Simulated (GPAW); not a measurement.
# free-standing triangular Fe monolayer, spacing 3.024 A: which magnetic order is lowest

Aim: find out whether free-standing triangular Fe monolayer, spacing 3.024 A carries moments, and which collinear order costs least.

Calculated with GPAW 26.7.0; revPBE; plane waves with GPAW's PAW setups, scalar-relativistic.

**1. The starting structure**

The cell holds 1 atom: 1 Fe. Cell: a = 3.024 Å, b = 3.024 Å, c = 14.000 Å, α = 90.0°, β = 90.0°, γ = 120.0°. model lattice. Vacuum lies along c.

**2. Run 1 (ferro +)**

The parallel start comes first: it fits the smallest cell, keeps the most symmetry and shows whether parallel moments form.

Input file order1.py:

```python
import json
import numpy as np
from ase import Atoms
from ase.parallel import paropen, parprint
from gpaw import GPAW

atoms = Atoms(['Fe'],
    cell=[[3.024, 0.0, 0.0],
         [-1.512, 2.618861, 0.0],
         [0.0, 0.0, 14.0]],
    scaled_positions=[[0.0, 0.0, 0.5]],
    pbc=True,
    magmoms=[2.8])
atoms.calc = GPAW(mode={'name': 'pw', 'ecut': 550},
    xc='revPBE',
    kpts={'size': (10, 10, 1), 'gamma': True},
    occupations={'name': 'fermi-dirac', 'width': 0.01},
    convergence={'density': 1e-05, 'energy': 1e-05},
    maxiter=200,
    eigensolver='rmm-diis',
    symmetry={'tolerance': 1e-4},
    txt='order1.txt')
e = atoms.get_potential_energy(force_consistent=True)
res = {'free_energy': e, 'energy_sigma0': atoms.get_potential_energy(), 'fermi_energy': atoms.calc.get_fermi_level()}
res['moments'] = atoms.get_magnetic_moments().tolist()
res['total'] = atoms.get_magnetic_moment()
parprint('site moments (muB):', np.round(res['moments'], 3))
parprint(f"total moment: {res['total']:.3f} muB")
parprint(f'free energy: {e:.6f} eV')
atoms.calc.write('order1.gpw')
with paropen('results.json', 'w') as f:
    json.dump(res, f)
```

The run is started by

```
OMP_NUM_THREADS=1 python3 order1.py > order1.log
```

The program printed:

```text
site moments (muB): [3.123]
total moment: 3.220 muB
free energy: -6.335147 eV

--- order1.txt ---
Input parameters:
  mode=PW(ecut=550),
  convergence={'density': 1e-05, 'energy': 1e-05},
  eigensolver=RMMDIIS(niter=1, diis_steps=1, max_buffer_mem=209715200, trial_step=None),
  kpts=MonkhorstPack(size=(10, 10, 1), gamma=True),
  maxiter=200,
  occupations=Occupations(name='fermi-dirac', width=0.01),
  symmetry=Symmetry(tolerance=0.0001),
  xc=XC(name='revPBE')

Diagonalizing LCAO Hamiltonian
Converting LCAO to pw mode

       Fe

Atoms  # Å, Bohr magnetons
|   | symbol |        x |        y |        z |    initial magnetic moments |
|---|--------|----------|----------|----------|-----------------------------|
| 0 |     Fe | 0.000000 | 0.000000 | 7.000000 | ( 0.0000,  0.0000,  2.8000) |

Unit cell  # Å
| periodic |         x |        y |         z |   lengths |     angles |
|----------|-----------|----------|-----------|-----------|------------|
|      yes |  3.024000 | 0.000000 |  0.000000 |  3.024000 |  90.000000 |
|      yes | -1.512000 | 2.618861 |  0.000000 |  3.024000 |  90.000000 |
|      yes |  0.000000 | 0.000000 | 14.000000 | 14.000000 | 119.999998 |

Number of symmetries: 24

BZ-sampling:
  Number of BZ points: 100
  Number of IBZ points: 14

  Monkhorst-Pack size: [10, 10, 1]
  Monkhorst-Pack shift: [0.05, 0.05, 0.0]

K-points  # in reciprocal-cell coordinates
|     |                                coordinates |     weight |
|-----|--------------------------------------------|------------|
|   0 | (  0.00000000,   0.00000000,   0.00000000) | 0.01000000 |
|   1 | (  0.10000000,   0.00000000,   0.00000000) | 0.06000000 |
|   2 | (  0.20000000,  -0.10000000,   0.00000000) | 0.06000000 |
|   3 | (  0.20000000,   0.00000000,   0.00000000) | 0.06000000 |
|   4 | (  0.30000000,  -0.10000000,   0.00000000) | 0.12000000 |
|   5 | (  0.30000000,   0.00000000,   0.00000000) | 0.06000000 |
|   6 | (  0.40000000,  -0.20000000,   0.00000000) | 0.06000000 |
|   7 | (  0.40000000,  -0.10000000,   0.00000000) | 0.12000000 |
|   8 | (  0.40000000,   0.00000000,   0.00000000) | 0.06000000 |
|   9 | (  0.40000000,   0.30000000,   0.00000000) | 0.06000000 |
| ... |                                            |            |
|  13 | (  0.50000000,   0.50000000,   0.00000000) | 0.03000000 |

Plane wave coefficients: 3264
Cutoff: 550.0 eV

Spin-components: 2 (collinear spins)
Bands:           9
Projectors:      6
Spin-degeneracy: 1
Datatype:        complex128

Parallelization:
  kpt:    1
  domain: 1
  band:   1

Density:
  Valence electrons: 8.0
  Components: 2
  Grid points: [18 18 80]
  Charge: 0.0  # |e|

Potential:
  Grid points: [18 18 80]

species:
  Fe:
    name:    Iron
    Z:       26.0
    valence: 8
    core:    18
    charge:  0.0  # [|e|]
    compensation charges:
      type: gauss
      rc: 0.33  # [Å]
      lmax: 2
    cutoffs:
      filter: 2.06  # [Å]
      core: 2.67  # [Å]
    projectors
    | kind |    occ | energy [eV] | rcut [Å] |
    |------|--------|-------------|----------|
    |   4s |  2.000 |      -5.229 |    1.164 |
    |   4p |  0.000 |      -1.300 |    1.058 |
    |   3d |  6.000 |      -7.449 |    1.058 |
    |    s |        |      21.982 |    1.164 |
    |    p |        |      25.911 |    1.058 |
    |    d |        |      19.763 |    1.058 |

    Using partial waves for Fe as LCAO basis

Reference energy: -34623.248058  # eV

eigensolver:
  RMMDIIS
  Converge bands: occupied

density mixing:
  MSR1-Mixer
  Pratt-step length: 0.05
  Maximum mixing coefficient: 0.75
  Old densities: 10
  SVD Regularization: 0.005
  Good broyden scale: 1.0
  Trust region scale: 1.0
  Backstep threshold: 4.0
  History deletion threshold: 6.0
  Fourier metric: weight=20.0, sigma=0.015

occupation numbers:
  Fermi-Dirac:
    width: 0.0100  # eV

poisson solver:
  ecut: 4400.0  # eV

xc functional:
  name: revPBE with 2 nearest neighbor stencil

convergence criteria:
- Maximum integral of absolute [dens]ity change: 1e-05 electrons / valence electron
- Maximum [total energy] change in last 3 cyles: 1e-05 eV / valence electron
- Maximum integral of absolute [eigenst]ate change: 4e-08 eV^2 / valence electron
maximum number of iterations: 200

SCF iterations
|iter     |      energy | eigst |  dens |  magmom |
|---------|-------------|-------|-------|---------|
|iter:   1|       0s |   -6.233508 | +0.26 |       |  +2.8052|
|iter:   2|       1s |   -6.330628 | -0.61 | -0.70 |  +2.8200|
|iter:   3|       2s |   -6.189506 | -0.30 | -0.73 |  +2.9254|
|iter:   4|       2s |   -6.286626 | -1.19 | -1.06 |  +3.1027|
|iter:   5|       3s |   -6.327653 | -1.55 | -1.37 |  +3.2207|
|iter:   6|       4s |   -6.332719 | -2.13 | -1.85 |  +3.2305|
|iter:   7|       4s |   -6.334041 | -2.65 | -2.39 |  +3.2236|
|iter:   8|       5s |   -6.334438 | -2.92 | -2.72 |  +3.2206|
|iter:   9|       6s |   -6.334612 | -3.25 | -3.32 |  +3.2200|
|iter:  10|       6s |   -6.334724 | -3.74 | -3.61 |  +3.2199|
|iter:  11|       7s |   -6.334667 | -3.53 | -3.79 |  +3.2200|
|iter:  12|       8s |   -6.334772 | -4.42 | -3.94 |  +3.2201|
|iter:  13|       8s |   -6.334776 | -4.79 | -4.00 |  +3.2202|
|iter:  14|       9s |   -6.334778c| -5.24 | -4.11 |  +3.2200|
|iter:  15|      10s |   -6.334778c| -5.73 | -4.61 |  +3.2200|
|iter:  16|      10s |   -6.334779c| -6.05 | -4.73 |  +3.2200|
|iter:  17|      11s |   -6.334779c| -6.28 | -5.03c|  +3.2200|
|iter:  18|      12s |   -6.334779c| -6.39 | -5.38c|  +3.2200|
|iter:  19|      12s |   -6.334779c| -6.22 | -5.49c|  +3.2200|
|iter:  20|      13s |   -6.334779c| -7.32 | -5.62c|  +3.2200|
|iter:  21|      13s |   -6.334779c| -7.74c| -5.93c|  +3.2200|

Converged in 21 steps
Energy contributions relative to reference atoms: (reference = -34623.248058)

Energy contributions:
  Kinetic:           7.493903
  Coulomb:          -6.315992
  Zero:             -0.043589
  External:          0.000000
  Xc:               -7.468732
  Entropy:          -0.000737
  Spinorbit:         0.000000
  ----------------------------
  Free energy:      -6.335147
  Extrapolated:     -6.334779

dipole moment: (-3.640703, -6.305883, -0.000069)  # |e|*Ang

Total magnetic moment: (0.000000, 0.000000, 3.219999)

Local magnetic moments
|        x |        y |        z |
|----------|----------|----------|
| 0.000000 | 0.000000 | 3.122716 |  # Fe   0

Fermi level: -2.225
Eigenvalues  # (at kpt = [0.000, 0.000, 0.000])
| band index |      eig [eV] | occ [0-1] |      eig [eV] | occ [0-1] |
|------------|---------------|-----------|---------------|-----------|
|          0 |        -6.883 |     1.000 |        -6.413 |     1.000 |
|          1 |        -5.367 |     1.000 |        -1.961 |     0.000 |
|          2 |        -4.763 |     1.000 |        -1.833 |     0.000 |
|          3 |        -4.762 |     1.000 |        -1.832 |     0.000 |
|          4 |        -4.524 |     1.000 |        -1.506 |     0.000 |
|          5 |        -4.524 |     1.000 |        -1.455 |     0.000 |
|          6 |        -1.726 |     0.000 |        -1.455 |     0.000 |
|          7 |        14.935 |     0.000 |        15.990 |     0.000 |
|          8 |        14.935 |     0.000 |        15.990 |     0.000 |

No gap
No difference between direct/indirect transitions
```

Run time: 17 s. Hardware: 1 MPI rank of Intel Xeon Platinum 8375C at 2.90GHz (Ice Lake), shared host; peak memory 0.2 GiB.

This step gave:

* magnetization: 3.220 μB
* final state: ferromagnetic
* largest moment: 3.123 μB

After 21 cycles the largest moment stands at 3.12 μB.

**3. Order 2, typed as antiferro q=(0,1/2,0) +-**

Reversing part of the moments tests the sign of the couplings between them.

This order needs a doubled cell of 2 atoms. Its mesh is chosen so that both cells sample the same points.

order2.py is the script of step 2 with these lines changed:

```diff
@@ -6,12 +6,13 @@
 
-atoms = Atoms(['Fe'],
+atoms = Atoms(['Fe', 'Fe'],
     cell=[[3.024, 0.0, 0.0],
-         [-1.512, 2.618861, 0.0],
+         [-3.024, 5.237722, 0.0],
          [0.0, 0.0, 14.0]],
-    scaled_positions=[[0.0, 0.0, 0.5]],
+    scaled_positions=[[0.0, 0.0, 0.5],
+         [0.0, 0.5, 0.5]],
     pbc=True,
-    magmoms=[2.8])
+    magmoms=[2.8, -2.8])
 atoms.calc = GPAW(mode={'name': 'pw', 'ecut': 550},
     xc='revPBE',
-    kpts={'size': (10, 10, 1), 'gamma': True},
+    kpts={'size': (10, 5, 1), 'gamma': True},
     occupations={'name': 'fermi-dirac', 'width': 0.01},
@@ -21,3 +22,3 @@
     symmetry={'tolerance': 1e-4},
-    txt='order1.txt')
+    txt='order2.txt')
 e = atoms.get_potential_energy(force_consistent=True)
@@ -29,3 +30,3 @@
 parprint(f'free energy: {e:.6f} eV')
-atoms.calc.write('order1.gpw')
+atoms.calc.write('order2.gpw')
 with paropen('results.json', 'w') as f:
```

The run is started by

```
OMP_NUM_THREADS=1 python3 order2.py > order2.log
```

The program printed:

```text
gpaw.KohnShamConvergenceError

--- order2.txt ---
Input parameters:
  mode=PW(ecut=550),
  convergence={'density': 1e-05, 'energy': 1e-05},
  eigensolver=RMMDIIS(niter=1, diis_steps=1, max_buffer_mem=209715200, trial_step=None),
  kpts=MonkhorstPack(size=(10, 5, 1), gamma=True),
  maxiter=200,
  occupations=Occupations(name='fermi-dirac', width=0.01),
  symmetry=Symmetry(tolerance=0.0001),
  xc=XC(name='revPBE')

Diagonalizing LCAO Hamiltonian
Converting LCAO to pw mode

         Fe
           Fe

Atoms  # Å, Bohr magnetons
|   | symbol |         x |        y |        z |    initial magnetic moments |
|---|--------|-----------|----------|----------|-----------------------------|
| 0 |     Fe |  0.000000 | 0.000000 | 7.000000 | ( 0.0000,  0.0000,  2.8000) |
| 1 |     Fe | -1.512000 | 2.618861 | 7.000000 | ( 0.0000,  0.0000, -2.8000) |

Number of symmetries: 4

BZ-sampling:
  Number of BZ points: 50
  Number of IBZ points: 26

  Monkhorst-Pack size: [10, 5, 1]
  Monkhorst-Pack shift: [0.05, 0.0, 0.0]

Plane wave coefficients: 6528
Cutoff: 550.0 eV

Spin-components: 2 (collinear spins)
Bands:           14
Projectors:      12
Spin-degeneracy: 1
Datatype:        complex128

Parallelization:
  kpt:    1
  domain: 1
  band:   1

Density:
  Valence electrons: 16.0
  Components: 2
  Grid points: [18 35 80]
  Charge: 0.0  # |e|

Potential:
  Grid points: [18 35 80]

[... setups left out ...]
Reference energy: -69246.496115  # eV

convergence criteria:
- Maximum integral of absolute [dens]ity change: 1e-05 electrons / valence electron
- Maximum [total energy] change in last 3 cyles: 1e-05 eV / valence electron
- Maximum integral of absolute [eigenst]ate change: 4e-08 eV^2 / valence electron
maximum number of iterations: 200

SCF iterations
|iter     |      energy | eigst |  dens |  magmom |
|---------|-------------|-------|-------|---------|
|iter:   1|       0s |  -12.163358 | +0.24 |       |  +0.0000|
|iter:   2|       4s |  -12.332732 | -0.56 | -0.69 |  +0.0000|
|iter:   3|       7s |  -12.030103 | -0.26 | -0.76 |  -0.0000|
|iter:   4|      10s |  -12.234638 | -1.05 | -1.05 |  +0.0011|
|iter:   5|      14s |  -12.411487 | -1.00 | -1.31 |  -0.0258|
|iter:   6|      17s |  -12.354067 | -1.06 | -0.89 |  +0.0142|
|iter:   7|      20s |  -12.353458 | -1.67 | -1.11 |  -0.0083|
|iter:   8|      23s |  -12.361471 | -1.97 | -1.73 |  -0.0101|
|iter:   9|      27s |  -12.370276 | -2.41 | -1.96 |  -0.0070|
|iter:  10|      31s |  -12.374700 | -2.50 | -2.21 |  -0.0023|
[... 180 iterations left out ...]
|iter: 191|     589s |  -12.403066c| -4.51 | -3.38 |  +0.0038|
|iter: 192|     592s |  -12.403071c| -5.41 | -3.46 |  +0.0028|
|iter: 193|     596s |  -12.403089c| -5.44 | -3.52 |  +0.0035|
|iter: 194|     599s |  -12.403068c| -4.99 | -3.55 |  +0.0037|
|iter: 195|     602s |  -12.403090c| -4.79 | -3.44 |  +0.0029|
|iter: 196|     605s |  -12.403103c| -5.53 | -3.57 |  +0.0023|
|iter: 197|     608s |  -12.403080c| -5.13 | -3.55 |  +0.0032|
|iter: 198|     611s |  -12.403090c| -4.99 | -3.33 |  +0.0027|
|iter: 199|     615s |  -12.403102c| -4.98 | -3.58 |  +0.0021|
|iter: 200|     618s |  -12.403110c| -5.27 | -3.52 |  +0.0014|
```

Elapsed: 10 min, on 1 MPI rank; peak memory 0.38 GiB.

No converged result was reached; the numbers in the log don't describe the system.

A smaller mixing step or another start is the usual next try.

**4. Run 3 (no spin polarisation)**

A run without seeds gives the energy of the state without moments.

Input file nospin.py:

```python
import json
import numpy as np
from ase import Atoms
from ase.parallel import paropen, parprint
from gpaw import GPAW

atoms = Atoms(['Fe'],
    cell=[[3.024, 0.0, 0.0],
         [-1.512, 2.618861, 0.0],
         [0.0, 0.0, 14.0]],
    scaled_positions=[[0.0, 0.0, 0.5]],
    pbc=True)
atoms.calc = GPAW(mode={'name': 'pw', 'ecut': 550},
    xc='revPBE',
    kpts={'size': (10, 10, 1), 'gamma': True},
    occupations={'name': 'fermi-dirac', 'width': 0.01},
    convergence={'density': 1e-05, 'energy': 1e-05},
    maxiter=200,
    eigensolver='rmm-diis',
    symmetry={'tolerance': 1e-4},
    txt='nospin.txt')
e = atoms.get_potential_energy(force_consistent=True)
res = {'free_energy': e, 'energy_sigma0': atoms.get_potential_energy(), 'fermi_energy': atoms.calc.get_fermi_level()}
parprint(f'free energy: {e:.6f} eV')
atoms.calc.write('nospin.gpw')
with paropen('results.json', 'w') as f:
    json.dump(res, f)
```

The run is started by

```
OMP_NUM_THREADS=1 python3 nospin.py > nospin.log
```

The program printed:

```text
free energy: -4.577816 eV

--- nospin.txt ---
Input parameters:
  mode=PW(ecut=550),
  convergence={'density': 1e-05, 'energy': 1e-05},
  eigensolver=RMMDIIS(niter=1, diis_steps=1, max_buffer_mem=209715200, trial_step=None),
  kpts=MonkhorstPack(size=(10, 10, 1), gamma=True),
  maxiter=200,
  occupations=Occupations(name='fermi-dirac', width=0.01),
  symmetry=Symmetry(tolerance=0.0001),
  xc=XC(name='revPBE')

[...]
|------------|---------------|-----------|
|          0 |        -6.801 |     2.000 |
|          1 |        -3.751 |     2.000 |
|          2 |        -3.664 |     2.000 |
|          3 |        -3.664 |     2.000 |
|          4 |        -3.057 |     0.000 |
|          5 |        -3.057 |     0.000 |
|          6 |        -1.667 |     0.000 |
|          7 |        15.306 |     0.000 |
|          8 |        15.306 |     0.000 |

No gap
No difference between direct/indirect transitions


[key lines of the parts left out:]
Free energy:      -4.577816
Converged in 21 steps
dipole moment: (-3.637744, -6.300758, -0.000069)  # |e|*Ang
Fermi level: -3.288
```

It took 10 s on 1 MPI rank; peak memory 0.17 GiB.

Numbers from this step:

| Item | Value |
| --- | --- |
| final state | non-magnetic (no spin polarisation) |

It lies 1757 meV a seeded atom over the first start.

**5. Energies of the orders**

These are free energies at a smearing of 0.01 eV, so its entropy term is in the differences. They are divided by the number of seeded atoms, so that cells of unlike size compare. Wavevectors q in the names are fractions of the reciprocal vectors of the first run's cell.

Orders:

| start | final state | typed order kept | energy over the lowest (meV a seeded atom) | largest site moment (μB) | net moment (μB a primitive cell) | mesh matched | CPU time (s) |
| --- | --- | --- | --- | --- | --- | --- | --- |
| ferro + | ferromagnetic | yes | 0 | 3.123 | 3.22 | yes | 16.61 |
| no spin polarisation | non-magnetic | - | 1757 | 0 | 0 | yes | 10.14 |

**6. Summary of results**

| Item | Value |
| --- | --- |
| lower run | with moments |
| largest site moment | 3.12 μB |
| next state | non-magnetic, 1757 meV a seeded atom higher |
| energy gained by spin polarisation | 1757 meV a seeded atom |

**Reading.** No opposed order could be compared. The parallel start holds moments up to 3.12 μB. 1 start gave no converged result and is missing from the ranking; where cut off, the energy had nearly settled, +133.2 meV a seeded atom from the lowest. No antiferromagnetic order was obtained, so the session says nothing on how the moments order.

[Logs and program files are shortened in this print: banners, set-up blocks, solver, clock and traceback lines can be left out without a mark of their own.]

[Logs are printed without paths, hosts, clocks, repeated set-up lines and the standing remarks that a program may print on its own settings, such as how far it seeks lower states.]

[Hosts, paths, dates, database ids (printed as entryN), source tags and the programs' standing remarks are cut or masked in the printed files.]

[Where a cell is said to come from a database of computed structures, the database is the Materials Project.]
